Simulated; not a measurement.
## Convergence of a linear-scaling basis for (5,5) carbon nanotube bundle (80 atoms)

The cell holds 80 atoms: 80 C. Its edges and angles: a = 10.081 Å, b = 10.081 Å, c = 9.721 Å, α = 90.0°, β = 90.0°, γ = 120.0°. It derives from C (graphene). graphene sheet (a = 2.46 A) rolled into an (5,5) tube of diameter 6.78 A, 4 periods, hexagonal bundle with 3.3 A between walls; minimised with a classical potential (cell length normal to the plane free). The structure's axis is c.

```
method                      : Kohn-Sham DFT, PBE+D3(BJ), PAW (set soft_2), plane waves (and 2 further levels or steps)
program                     : unnamed code
settings of one run         : cutoff 420 eV, 2×2×2 k-mesh, Gaussian occupations, smearing width 0.025 eV
cost                        : 8 runs, 21 min in all on 4 threads of Arm Neoverse N1, shared host (the runs of this entry)
notes                       : The program’s warnings: xc potential rough in thin density. No gap is quoted: a carbon tube of such indices can be metallic, and the k-points needn’t hold the crossing of its bands.
free energy per atom        : -250.8784 eV/atom
density                     : 1.865 g/cm³
pressure                    : 11.03 GPa
r.m.s. force component      : 0.2098 eV/Å
wall time of the 8 DFT runs : 21 min
```

Against plane waves at 420 eV, the forces differ by 0.54 meV/Å (0.26 %) with support functions medium. At 80 atoms the fastest of the runs at a preset level, support functions low, takes roughly 2.1 times the time of plane waves (whose run also made extra analyses, so the like-for-like ratio is larger), in 11 SCF cycles against 9.

[Logs are printed without paths, hosts, clocks, repeated set-up lines and the standing remarks that a program may print on its own settings, such as how far it seeks lower states.]

[Hosts, paths, dates, database ids (printed as entryN), source tags and the programs' standing remarks are cut or masked in the printed files.]
